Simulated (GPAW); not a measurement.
A Ru chain with one S atom in line: converging a transmission. The cell holds 15 atoms: 14 Ru and 1 S. Cell: a = 9.000 Å, b = 9.000 Å, c = 33.432 Å, α = 90.0°, β = 90.0°, γ = 90.0°. Regions: left lead, 7 atoms (7 Ru); channel, 1 atom (1 S); right lead, 7 atoms (7 Ru). Vacuum lies along a and b. The structure is stacked along c, and the current runs across the ab planes. The calculation used GPAW LCAO, PAW setups; Landauer transmission from Green's functions with principal layers (ASE), zero bias (and 1 further level or step) in GPAW 26.7.0, with DZP basis, LDA, grid spacing 0.2 Å, smearing width 0.1 eV, energies (-3, 3, 0.075) eV, broadening 0.0001 eV, 1×1×3 SCF mesh, 10 k-points along the leads, period 11.25 Å, temperature 200 K, bias (0.1, 0.2, 0.5, 1, 1.5, 2) V in one of its runs. The conductance at the base settings is 2.79 G₀, the range over the k-points along the junction cell (1 to 6) is 2.79 to 2.79 G₀ and the range over the density threshold (1.0e-6 to 0.1) is 2.79 to 2.82 G₀. The range over the lead periods between scatterer and principal layer (0 to 6) is 2.78 to 2.80 G₀. The range over the k-points along the lead (2 to 30) is 2.79 to 2.80 G₀. It took 16 runs, 45 min in all on 2 threads of Intel Xeon 6975P-C (Granite Rapids), shared host (the runs of this entry). At the base settings the conductance, averaged at 200 K, is 2.79 G₀. In the k-points along the junction cell, no value tried moves the conductance by 3 %. The geometry was built from estimated bond lengths and not relaxed, so the numbers describe this model structure. The run had no spin polarisation, so a magnetic state, which chains and small molecules with open shells often have, wasn't tested. The currents use the zero-bias T(E) throughout, which holds only while the bias is small against the distance to the nearest feature.

[Hosts, paths, dates, database ids (printed as entryN), source tags and the programs' standing remarks are cut or masked in the printed files.]
